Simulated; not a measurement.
## Generalised stacking fault on (110) of a KCl-RbCl solid solution (80 atoms): a reference run and its variants

The cell holds 80 atoms: 13 Rb, 40 Cl and 27 K. Its edges and angles: a = 7.339 Å, b = 10.379 Å, c = 26.056 Å, α = 90.0°, β = 88.7°, γ = 90.0°. It derives from KCl and RbCl. CsCl-type KCl lattice (a = 3.6697 Å, the value set for the mixture), cell with z along [110], 2 x 2 x 5 periods; the third cell vector is tilted by 0.167 of [001] and lengthened by 0.1 Å, so the cell holds one fault; displaced by a Gaussian of 0.01 Å; 13 of 40 K sites given to Rb at random (lattice constant by Vegard's rule between KCl and RbCl).

Geometry: as in the input.

Reference run: Kohn-Sham DFT, PBE, PAW (set soft_2), plane waves, cutoff 420 eV, k-mesh 2×1×1, gaussian smearing of 0.025 eV.

| Property | Result |
| --- | --- |
| r.m.s. force component | 0.1093 eV/Å |
| pressure | 4.993 GPa |
| gap (highest filled to lowest empty level) | 5.574 eV |
| SCF cycles | 6 |
| time | 75 s on 4 threads of Arm Neoverse V2, shared host |

Variants, in no order:
A. Γ point alone
B. k-mesh 3×2×2
C. cutoff 350 eV
D. functional BLYP

**Question.** Rank the variants by how far their forces lie from the reference's, least first.

C, B, A, D.

| variant | Δ force, r.m.s. (meV/Å) | share of r.m.s. force (%) |
| --- | --- | --- |
| C. cutoff 350 eV | 0.078 | 0.0709 |
| B. k-mesh 3×2×2 | 0.747 | 0.683 |
| A. Γ point alone | 6.65 | 6.08 |
| D. functional BLYP | 13.8 | 12.6 |

[Hosts, paths, dates, database ids (printed as entryN), source tags and the programs' standing remarks are cut or masked in the printed files.]
